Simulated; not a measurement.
**From contact to tunnelling in a linear Nb chain**

Aim: how does the conductance of a linear Nb chain fall as one bond is opened?

Main program and level: unnamed code; DFT PBE, plane waves, PAW; relaxation of a chain's period, in the first sound run; inputs show where later runs differ.

## (1) Set-up

The cell holds 1 atom: 1 Nb. Cell: a = 7.500 Å, b = 7.500 Å, c = 3.050 Å, α = 90.0°, β = 90.0°, γ = 90.0°. Vacuum lies along a and b. The structure's axis is c.

## (2) The relaxed wire

Band widths follow the bond lengths, so the chain is relaxed first. The atoms and the third cell vector are free; the box across stays fixed as vacuum. Moments are seeded so that a magnetic state can form if it lies lower. A Fermi-Dirac smearing is set since the result may be a metal. The pressure printed is a third of the stress's trace over the whole box, vacuum included; only the stress along the axis is relaxed.

input.yaml

```yaml
crystal:
  lattice:
    - [7.5, 0.0, 0.0]
    - [0.0, 7.5, 0.0]
    - [0.0, 0.0, 3.0504]
  atoms:
    - { symbol: Nb, position: [0.5, 0.5, 0.0], spin: 2.0 }
magnetization:
  spin_polarized: true
kpoints:
  mp_grid: { grid: [1, 1, 27] }
scf:
  occupations: { method: fermi_dirac, width: 0.05 }
hamiltonian:
  xc: pbe
relax:
  cell: { fix: [a, b, alpha, beta, gamma] }
  max_steps: 60
```

On the command line:

```sh
$ dft run input.yaml --threads 4 --pin off --max-ram 8192MiB --backend cpu --events-out ev --progress --plain --runs-dir out
```

Numbers of over 12 decimals in the logs are rounded to 6 here.

The log of the run:

```text
Engine: dft, aarch64-unknown-linux-gnu
Pseudopotentials: kind: paw
Pseudopotential: Nb, paw, valence charge 13, recommended cutoff 420 eV (normal), Nb.paw
Functional definition: PBE
  parameter kappa = 0.804
  parameter beta = 0.066725
  exchange = pbe_x(kappa = kappa, mu = beta*pi^2/3)
  correlation = pbe_c(beta = beta)
Crystal: 1 atoms, lattice volume = 171.585 Å³
Basis set: ecut = 420 eV, 3363 PW (Γ), exchange–correlation on 108×108×48 points (8 copies of the dense FFT grid, shifted against one another)
Bands: 12, of which v1, the nominal top of the filled ones, is band 7 counted from 1 (6 counted from 0)
Symmetry: 16 space group operations
Space group: P4/mmm (ITA 123), of the structure as read, at distance tolerance 5.6e-5 Å
Magnetic group: BNS 123.339 (UNI 999), of the structure as read, at distance tolerance 5.6e-5 Å
k-points: 14 of 27
Non-local potential: Nb, projectors of the file, l = 0: 3, l = 1: 2, l = 2: 2, l = 3: 1
PAW form: soft (Blöchl's): semilocal exchange-correlation on the pseudo side does not see the compensation charge
PAW one-centre angular grid: Nb, 590 points (default); XC on 64 Gauss nodes
Initial density: superposition of atomic densities (neutral atoms: chi_scale 0, normalization atom)
Starting moments: Σ|m| = 2 μB on 1 of 1 site
Initial wavefunctions: pseudopotential atomic-orbital guess
Functional: x = pbe(κ = 0.804, μ = 0.219515), c = pbe(β = 0.066725)
SCF iter   1: F=—  HF=-4546.675791 eV  |F-HF|=—  |Δ(HF+E_count)|=         —  Δρ=1.12e-2 (↑7.26e-3 ↓1.12e-2)  dr2=7.54e-1  dr2_m=2.93e-2  M=2.364 μB ∫|m|=2.364 μB  β_m=0.30  ethr=3.10e-3  ⟨swp⟩=5.1  Hψ=1765  notcnv=0
Mixer restart at iter 1: flushing history
preconditioner: auto → LDOS  [metal: Δε(μ)=0.019 eV  Ē_g=2.938 eV  σ=0.050 eV  W_gap=0.09  n_scr=12 (ndim 8)  ℏωp=6.3 eV  f_vac=0.568  D(μ)=4.94/eV (n_scr^D=30)]
spin=Collinear: LDOS preconditioning applied to the charge; magnetization (m = ρ↑ − ρ↓) channel mixes plain (no charge-response kernel on spin).
SCF iter   2: F=—  HF=-4546.633351 eV  |F-HF|=—  |Δ(HF+E_count)|=   4.24e-2  Δρ=8.62e-3 (↑5.04e-3 ↓8.62e-3)  dr2=3.69e-1  dr2_m=2.46e-2  M=2.461 μB ∫|m|=2.461 μB  β_m=0.63  ethr=3.10e-3  ⟨swp⟩=2.0  Hψ=680  notcnv=0  defer=5
SCF iter   3: F=—  HF=-4546.701617 eV  |F-HF|=—  |Δ(HF+E_count)|=   6.83e-2  Δρ=4.06e-3 (↑4.06e-3 ↓2.79e-3)  dr2=2.34e-2  dr2_m=1.20e-2  M=2.795 μB ∫|m|=2.795 μB  β_m=0.82  ethr=2.83e-3  ⟨swp⟩=2.4  Hψ=582  notcnv=0  defer=5
SCF iter   4: F=—  HF=-4546.976725 eV  |F-HF|=—  |Δ(HF+E_count)|=         —  Δρ=1.12e-2 (↑1.10e-2 ↓1.12e-2)  dr2=8.01e-2  dr2_m=1.70e-1  M=3.912 μB ∫|m|=3.912 μB  β_m=1.00  ethr=1.80e-4  ⟨swp⟩=2.7  Hψ=726  notcnv=0  defer=5
Mixer restart at iter 4: flushing history
SCF iter   5: F=—  HF=-4546.927661 eV  |F-HF|=—  |Δ(HF+E_count)|=   4.91e-2  Δρ=1.54e-3 (↑1.51e-3 ↓1.54e-3)  dr2=1.43e-2  dr2_m=1.37e-3  M=4.024 μB ∫|m|=4.024 μB  β_m=0.82  ethr=3.85e-4  ⟨swp⟩=2.3  Hψ=689  notcnv=0  defer=7
SCF iter   6: F=—  HF=-4546.943526 eV  |F-HF|=—  |Δ(HF+E_count)|=   1.59e-2  Δρ=7.79e-4 (↑7.79e-4 ↓4.75e-4)  dr2=1.03e-3  dr2_m=3.47e-4  M=4.036 μB ∫|m|=4.036 μB  β_m=0.82  ethr=1.10e-4  ⟨swp⟩=2.5  Hψ=737  notcnv=0  defer=10
SCF iter   7: F=—  HF=-4546.944948 eV  |F-HF|=—  |Δ(HF+E_count)|=   1.42e-3  Δρ=2.06e-4 (↑1.75e-4 ↓2.06e-4)  dr2=8.79e-5  dr2_m=4.12e-5  M=4.038 μB ∫|m|=4.038 μB  β_m=0.89  ethr=7.96e-6  ⟨swp⟩=2.1  Hψ=606  notcnv=0  defer=10
SCF iter   8: F=—  HF=-4546.945236 eV  |F-HF|=—  |Δ(HF+E_count)|=   2.88e-4  Δρ=5.61e-5 (↑5.57e-5 ↓5.61e-5)  dr2=7.59e-6  dr2_m=3.42e-6  M=4.038 μB ∫|m|=4.038 μB  β_m=0.95  ethr=6.76e-7  ⟨swp⟩=2.5  Hψ=589  notcnv=0  defer=10
SCF iter   9: F=—  HF=-4546.945262 eV  |F-HF|=—  |Δ(HF+E_count)|=   2.61e-5  Δρ=1.44e-5 (↑1.44e-5 ↓7.82e-6)  dr2=4.62e-7  dr2_m=1.07e-7  M=4.038 μB ∫|m|=4.038 μB  β_m=0.93  ethr=5.84e-8  ⟨swp⟩=2.5  Hψ=545  notcnv=0  defer=10
SCF iter  10: F=—  HF=-4546.945263 eV  |F-HF|=—  |Δ(HF+E_count)|=   7.31e-7  Δρ=5.86e-6 (↑5.86e-6 ↓1.82e-6)  dr2=4.09e-8  dr2_m=1.60e-8  M=4.039 μB ∫|m|=4.039 μB  β_m=0.96  ethr=3.56e-9  ⟨swp⟩=2.3  Hψ=480  notcnv=0  defer=10
SCF iter  11: F=-4546.945263 eV  HF=-4546.945263 eV  |F-HF|=2.81e-9  |Δ(HF+E_count)|=   1.09e-7  Δρ=3.38e-6 (↑3.38e-6 ↓4.40e-7)  dr2=7.51e-9  dr2_m=4.78e-9  M=4.039 μB ∫|m|=4.039 μB  ethr=3.15e-10  ⟨swp⟩=2.2  Hψ=1096  notcnv=0
SCF 1 converged in 11 iterations: F = -4546.945263 eV  dr2 = 7.51e-9
  greatest PAW one-centre occupation: 0.998 electrons in one spin orbital (limit 2), on the Nb atom at site 0 (counted from 0), in its partial waves of l = 0
relax step   1: F+E_penalty+E_count = -4546.94526263 eV  Δ(F+E_penalty+E_count) = +0.000e0 eV  max|allowed force component| = 0.000e0 eV/Å  Δτ_max = 0.0000 Å  P = -0.938 GPa  Ω = 171.585 Å³  fix = [a, b, alpha, beta, gamma]  reactions: a -0.234, b -0.234 GPa  (11 SCF iters, dr2 threshold 1.00e-7 eV, accepted)
Crystal: 1 atoms, lattice volume = 164.859 Å³
Basis set: ecut = 420 eV, 3249 PW (Γ), exchange–correlation on 108×108×48 points (8 copies of the dense FFT grid, shifted against one another)
Initial density: handed on by an earlier stage of this run
Starting moments: Σ|m| = 2 μB on 1 of 1 site; this step starts from the density that it was given
Initial wavefunctions: those handed on with the density
iter 1 solved again at ethr=3.11e-5 eV; its pass at ethr=3.10e-3 eV (dr2=4.04e-3 eV) is discarded
SCF iter   1: F=—  HF=-4547.021962 eV  |F-HF|=—  |Δ(HF+E_count)|=         —  Δρ=1.74e-3 (↑1.74e-3 ↓1.34e-3)  dr2=4.87e-3  dr2_m=2.84e-3  M=3.939 μB ∫|m|=3.939 μB  β_m=0.65  ethr=3.11e-5  ⟨swp⟩=2.1  Hψ=2492  notcnv=0
preconditioner: auto → LDOS  [metal: Δε(μ)=0.033 eV  Ē_g=3.560 eV  σ=0.050 eV  W_gap=0.16  n_scr=8 (ndim 8)  ℏωp=6.5 eV  f_vac=0.591  D(μ)=4.00/eV (n_scr^D=20)]
spin=Collinear: LDOS preconditioning applied to the charge; magnetization (m = ρ↑ − ρ↓) channel mixes plain (no charge-response kernel on spin).
SCF iter   2: F=—  HF=-4547.024025 eV  |F-HF|=—  |Δ(HF+E_count)|=   2.06e-3  Δρ=6.76e-4 (↑6.76e-4 ↓4.29e-4)  dr2=9.09e-4  dr2_m=2.67e-4  M=3.988 μB ∫|m|=3.988 μB  β_m=0.53  ethr=3.11e-5  ⟨swp⟩=2.5  Hψ=569  notcnv=0
SCF iter   3: F=—  HF=-4547.024604 eV  |F-HF|=—  |Δ(HF+E_count)|=   5.79e-4  Δρ=3.58e-4 (↑3.36e-4 ↓3.58e-4)  dr2=1.97e-4  dr2_m=1.16e-4  M=4.006 μB ∫|m|=4.006 μB  β_m=0.77  ethr=7.00e-6  ⟨swp⟩=2.0  Hψ=447  notcnv=0
SCF iter   4: F=—  HF=-4547.024957 eV  |F-HF|=—  |Δ(HF+E_count)|=   3.53e-4  Δρ=8.72e-5 (↑8.72e-5 ↓7.42e-5)  dr2=1.13e-5  dr2_m=6.44e-6  M=4.016 μB ∫|m|=4.016 μB  β_m=0.85  ethr=1.52e-6  ⟨swp⟩=2.0  Hψ=577  notcnv=0
[...]
relax step   4: F+E_penalty+E_count = -4547.56432519 eV  Δ(F+E_penalty+E_count) = -3.090e-1 eV  max|allowed force component| = 0.000e0 eV/Å  Δτ_max = 0.0000 Å  P = -2.059 GPa  Ω = 148.129 Å³  energy of the carried Pulay correction = +5.417e-4 eV  fix = [a, b, alpha, beta, gamma]  reactions: a -0.327, b -0.327 GPa  (9 SCF iters, dr2 threshold 1.00e-7 eV, accepted)
[...]
relax step   5: F+E_penalty+E_count = -4547.80543210 eV  Δ(F+E_penalty+E_count) = -2.411e-1 eV  max|allowed force component| = 0.000e0 eV/Å  Δτ_max = 0.0000 Å  P = -1.479 GPa  Ω = 139.765 Å³  energy of the carried Pulay correction = +7.494e-4 eV  fix = [a, b, alpha, beta, gamma]  reactions: a -0.345, b -0.345 GPa  (9 SCF iters, dr2 threshold 1.00e-7 eV, accepted)
[...]
relax step   6: F+E_penalty+E_count = -4547.93959635 eV  Δ(F+E_penalty+E_count) = -1.342e-1 eV  max|allowed force component| = 0.000e0 eV/Å  Δτ_max = 0.0000 Å  P = -0.478 GPa  Ω = 131.400 Å³  energy of the carried Pulay correction = +9.658e-4 eV  fix = [a, b, alpha, beta, gamma]  reactions: a -0.375, b -0.375 GPa  (17 SCF iters, dr2 threshold 1.00e-7 eV, accepted)
[...]
relax step   7: F+E_penalty+E_count = -4547.94332249 eV  Δ(F+E_penalty+E_count) = -3.726e-3 eV  max|allowed force component| = 0.000e0 eV/Å  Δτ_max = 0.0000 Å  P = -0.323 GPa  Ω = 130.039 Å³  energy of the carried Pulay correction = +1.002e-3 eV  fix = [a, b, alpha, beta, gamma]  reactions: a -0.375, b -0.375 GPa  (11 SCF iters, dr2 threshold 1.00e-7 eV, accepted)
[...]
relax step   8: F+E_penalty+E_count = -4547.94390056 eV  Δ(F+E_penalty+E_count) = -5.781e-4 eV  max|allowed force component| = 0.000e0 eV/Å  Δτ_max = 0.0000 Å  P = -0.265 GPa  Ω = 129.363 Å³  energy of the carried Pulay correction = +1.020e-3 eV  fix = [a, b, alpha, beta, gamma]  reactions: a -0.374, b -0.374 GPa  (10 SCF iters, dr2 threshold 1.00e-7 eV, accepted)
Basis set: ecut = 420 eV, 2527 PW (Γ), exchange–correlation on 108×108×32 points (8 copies of the dense FFT grid, shifted against one another)
Initial wavefunctions: pseudopotential atomic-orbital guess (no wavefunctions were taken with the density)
iter 1 solved again at ethr=1.97e-7 eV; its pass at ethr=3.10e-3 eV (dr2=2.56e-5 eV) is discarded
SCF iter   1: F=—  HF=-4547.943518 eV  |F-HF|=—  |Δ(HF+E_count)|=         —  Δρ=4.66e-5 (↑4.66e-5 ↓4.66e-5)  dr2=1.41e-6  dr2_m=8.40e-12  M=0.000 μB ∫|m|=0.000 μB  β_m=0.65  ethr=1.97e-7  ⟨swp⟩=3.9  Hψ=3116  notcnv=0
preconditioner: auto → LDOS  [metal: Δε(μ)=0.057 eV  Ē_g=4.697 eV  σ=0.050 eV  W_gap=0.28  n_scr=8 (ndim 8)  ℏωp=7.3 eV  f_vac=0.590  D(μ)=2.28/eV (n_scr^D=12)]
spin=Collinear: LDOS preconditioning applied to the charge; magnetization (m = ρ↑ − ρ↓) channel mixes plain (no charge-response kernel on spin).
SCF iter   2: F=—  HF=-4547.943521 eV  |F-HF|=—  |Δ(HF+E_count)|=   2.59e-6  Δρ=1.72e-5 (↑1.71e-5 ↓1.72e-5)  dr2=2.40e-7  dr2_m=5.56e-12  M=0.000 μB ∫|m|=0.000 μB  β_m=0.62  ethr=1.08e-8  ⟨swp⟩=2.1  Hψ=500  notcnv=0
SCF iter   3: F=—  HF=-4547.943521 eV  |F-HF|=—  |Δ(HF+E_count)|=   3.68e-7  Δρ=2.73e-6 (↑2.70e-6 ↓2.73e-6)  dr2=1.36e-8  dr2_m=1.88e-12  M=0.000 μB ∫|m|=0.000 μB  β_m=0.71  ethr=1.85e-9  ⟨swp⟩=2.7  Hψ=501  notcnv=0
SCF iter   4: F=—  HF=-4547.943521 eV  |F-HF|=—  |Δ(HF+E_count)|=   5.09e-8  Δρ=9.94e-7 (↑9.94e-7 ↓9.91e-7)  dr2=3.01e-9  dr2_m=9.56e-13  M=0.000 μB ∫|m|=0.000 μB  β_m=0.80  ethr=1.04e-10  ⟨swp⟩=3.0  Hψ=524  notcnv=0
SCF iter   5: F=—  HF=-4547.943521 eV  |F-HF|=—  |Δ(HF+E_count)|=   2.25e-9  Δρ=3.91e-7 (↑3.85e-7 ↓3.91e-7)  dr2=5.52e-10  dr2_m=3.18e-13  M=0.000 μB ∫|m|=0.000 μB  β_m=0.86  ethr=2.32e-11  ⟨swp⟩=1.5  Hψ=370  notcnv=0
SCF iter   6: F=—  HF=-4547.943521 eV  |F-HF|=—  |Δ(HF+E_count)|=   4.72e-8  Δρ=9.76e-8 (↑9.76e-8 ↓9.55e-8)  dr2=1.32e-11  dr2_m=7.72e-14  M=0.000 μB ∫|m|=0.000 μB  β_m=0.77  ethr=4.25e-12  ⟨swp⟩=2.2  Hψ=456  notcnv=0
SCF iter   7: F=—  HF=-4547.943521 eV  |F-HF|=—  |Δ(HF+E_count)|=  2.55e-11  Δρ=2.66e-8 (↑2.66e-8 ↓2.17e-8)  dr2=1.69e-12  dr2_m=3.96e-14  M=0.000 μB ∫|m|=0.000 μB  β_m=0.87  ethr=1.00e-12  ⟨swp⟩=1.0  Hψ=336  notcnv=0
SCF iter   8: F=-4547.943521 eV  HF=-4547.943521 eV  |F-HF|=9.09e-13  |Δ(HF+E_count)|=  5.46e-12  Δρ=8.58e-9 (↑8.58e-9 ↓7.95e-9)  dr2=3.83e-13  dr2_m=6.49e-15  M=0.000 μB ∫|m|=0.000 μB  ethr=1.00e-12  ⟨swp⟩=4.1  Hψ=1219  notcnv=0
the starting moments were not kept: the SCF closed with an absolute magnetisation of 5.7e-7 μB, where they sum to 2 μB in size (1 site). That is at most 0.1 of that sum. Measured as dr2_m measures the in/out step, that magnetisation stands 7.4e-14 eV from none, at or under the dr2_threshold of 1.0e-11 eV: it is no larger than a step whose dr2_m would equal this threshold.
SCF 9 converged in 8 iterations: F = -4547.943521 eV  dr2 = 3.83e-13
relax step   9: F+E_penalty+E_count = -4547.94352107 eV  Δ(F+E_penalty+E_count) = +3.795e-4 eV  max|allowed force component| = 0.000e0 eV/Å  Δτ_max = 0.0000 Å  P = -0.266 GPa  Ω = 129.363 Å³  fix = [a, b, alpha, beta, gamma]  reactions: a -0.374, b -0.374 GPa  stress off target by 5.00e-2 GPa on what of the cell is left free  SCF on the basis re-selected at this cell (its energy is not comparable with the rows above)  (8 SCF iters)
basis re-selected at this cell: Δ(F+E_penalty+E_count) = +3.795e-4 eV, ΔP = -0.002 GPa vs the last step (what re-selecting the basis moved, of the pressure what is left beyond the Pulay correction that the steps carried, after the strain that the cell walked since its last selection, with what the two solves' SCF thresholds leave and, on support functions, any second-order correction that the steps lacked; it is no measure of the basis error at this ecutwfc). The dense FFT grid was sized anew with the basis: this SCF ran on 54×54×16 points, the steps before it on 54×54×24, so part of this shift can come from that change (see relax.cell in the input reference). [rest of the remark cut]
SCF converged after 8 iterations
Magnetization: 0.0000 μB (6.5000 up, 6.5000 down)
Absolute magnetization: 0.0000 μB (∫|ρ↑−ρ↓|, with the PAW one-centre terms)
Spin contamination: 0.0000 ħ² per cell (⟨S²⟩ above its minimum at these occupations)
Per-site moments (μB) at R_I (Å): [(2.845009338483186e-7, 0.948665)]
Free energy (F): -4547.943521 eV
Harris-Foulkes:  -4547.943521 eV  (|F-HF|=9.09e-13)
Internal energy: -4547.924824 eV  (E = F + TS)
E sigma→0 (E₀):  -4547.934173 eV
Entropy (-TS):   -0.018697 eV (-18.697 meV/atom)
Fermi energy:    -0.983153 eV
--- Per-component energies (eV) ---
  E_band       = -314.200379
  E_kinetic    = 394.449152
  E_local      = -2608.122835  (includes V_loc(G=0)·N_el)
  E_nonlocal   = 125.464966
  E_hartree    = 1045.815520
  E_xc         = -171.848705
  E_vxc        = -207.961518  (∫ρ·V_xc dr)
  E_paw        = -3075.089678  (= ΣΔE_a)
  E_vpaw       = -109.661164  (= ΣTr[D̂ρ^β])
  E_aug_tail   = 0.000007  (compensation charges beyond the density's cutoff)
  E_ewald      = -258.593251
  E_smearing   = -0.018697  (= −TS)
  E_closure    = 0.000000  (closes the sum)
  Σ components = -4547.943521   (vs F -4547.943521, Δ=0.00e0)
--- Forces (eV/Å), atoms counted from 1 ---
  atom   1  Nb     0.00000000     0.00000000     0.00000000
  max |Σ_I F_I| component: 0.00e0 eV/Å
--- Stress (GPa, compression-positive) ---
       -0.374472       0.000000       0.000000
        0.000000      -0.374472       0.000000
        0.000000       0.000000      -0.049959
  P = ⅓ Tr σ = -0.2663 GPa (-2.663 kbar)
--- Relaxed structure (8 steps of the walk, 8 accepted, 1 SCFs on fresh bases) ---
  F+E_penalty+E_count = -4547.94352107 eV   max|allowed force component| = 0.000e0 eV/Å   (the final SCF, on the basis selected at the relaxed cell)
  cell:  # Å, volume = 129.3634 Å³
    - [7.5, 0.0, 0.0]
    - [0.0, 7.5, 0.0]
    - [0.0, 0.0, 2.299794]
  atoms:
    - { symbol: Nb, position: [0.5, 0.5, 0.0] }
```

It took 11 s on 4 threads of Arm Neoverse V2, shared host; peak memory 0.42 GiB.

Relaxation path:

| step | energy less that of the first step (eV) | largest force component (eV/Å) | pressure (GPa) | volume (Å³) |
| --- | --- | --- | --- | --- |
| 1 | 0.0000 | 0.0000 | -0.94 | 171.58 |
| 2 | -0.0797 | 0.0000 | -0.63 | 164.86 |
| 3 | -0.3101 | 0.0000 | -2.12 | 156.49 |
| 4 | -0.6191 | 0.0000 | -2.06 | 148.13 |
| 5 | -0.8602 | 0.0000 | -1.48 | 139.76 |
| 6 | -0.9943 | 0.0000 | -0.48 | 131.40 |
| 7 | -0.9981 | 0.0000 | -0.32 | 130.04 |
| 8 | -0.9986 | 0.0000 | -0.26 | 129.36 |
| 9* | -0.9983 | 0.0000 | -0.27 | 129.36 |

Relaxation steps marked * repeat the geometry before them on a plane-wave basis chosen anew for their cell, so energy and pressure can jump there.

| cell as run | before | after | change |
| --- | --- | --- | --- |
| c (Å) | 3.050 | 2.300 | -24.6 % |

The relaxed structure:

```xyz
1
Lattice="7.5000 0.0000 0.0000 0.0000 7.5000 0.0000 0.0000 0.0000 2.2998" Properties=species:S:1:pos:R:3
Nb    3.7500    3.7500    0.0000
```

This step gave:

```yaml
energy_at_zero_smearing: -4547.9342 eV
cell_length_along_the_wire: 2.300 Å
```

The cell's length comes to 2.300 Å with no moment. That is -25 % against the start, more than a small adjustment.

The cell shrank by 24.6 % in its periodic edges.

(Part 1 of 4 ends here.)

[Logs are printed without paths, hosts, clocks, repeated set-up lines and the standing remarks that a program may print on its own settings, such as how far it seeks lower states.]

[Hosts, paths, dates, database ids (printed as entryN), source tags and the programs' standing remarks are cut or masked in the printed files.]
